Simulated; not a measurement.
```
! title: From HSE06 to G0W0: TeWS (2H monolayer (Janus))
! method: G0W0 on HSE06, plane waves, PAW; PAW set soft_1 (and 1 further level or step)
! program: unnamed code
! settings of one run: cutoff 420 eV, 6×6×1 k-mesh, PAW set soft 1, empty bands 257, screening cutoff 54 eV, screening contour deformation, QP bands (v2, c2)
! cost: 2 runs, 4.3 min in all on 4 threads of Arm Neoverse V2, shared host (the runs of this entry)
! notes: In doubt: masses and optical values from hybrid runs of this build are listed as unsure (in some of the runs), which bears on the screening that GW takes from such a start. Values taken over the cell’s volume include its vacuum. The structure was relaxed with PBEsol. Limits: coarse mesh for a sheet; no spin-orbit coupling. Bands and cutoff are finite, so the gap is not at the basis limit. The miss can reach some tenths of an eV and take either sign; the mesh is an error of its own. The mesh in the plane is coarse for a sheet; gap and any exciton binding can still move on denser ones.
! HSE06 gap: 1.85 eV, indirect
! G0W0 gap on the mesh: 2.29 eV, from k = Γ to k = (0.167, 0.167, 0.000)
! G0W0 gap over the zone (rigid shift): 2.26 eV
! GW settings: 6×6×1 mesh, 257 empty bands, screening to 54 eV, PAW set soft_1 files
! known limits: not at the basis limit; coarse mesh for a sheet; no spin-orbit coupling
CELL_PARAMETERS angstrom
3.31671 0.00000 0.00000
-1.65835 2.87235 0.00000
0.00000 0.00000 30.00000
ATOMIC_POSITIONS crystal
W 0.33333 0.66667 0.50714
S 0.66667 0.33333 0.55637
Te 0.66667 0.33333 0.44363
```

[Paths, hosts, dates, memory and timing lines, banners, echoed tables and standing remarks are left out of the program output.]

[Logs are printed without paths, hosts, clocks, repeated set-up lines and the standing remarks that a program may print on its own settings, such as how far it seeks lower states.]

[Runs of the session that timed out or met a known fault of the program may be left out.]

[Cells called generated may have been cut or substituted from an entry of the Crystallography Open Database or the Materials Project.]

[Hosts, paths, dates, database ids (printed as entryN), source tags and the programs' standing remarks are cut or masked in the printed files.]
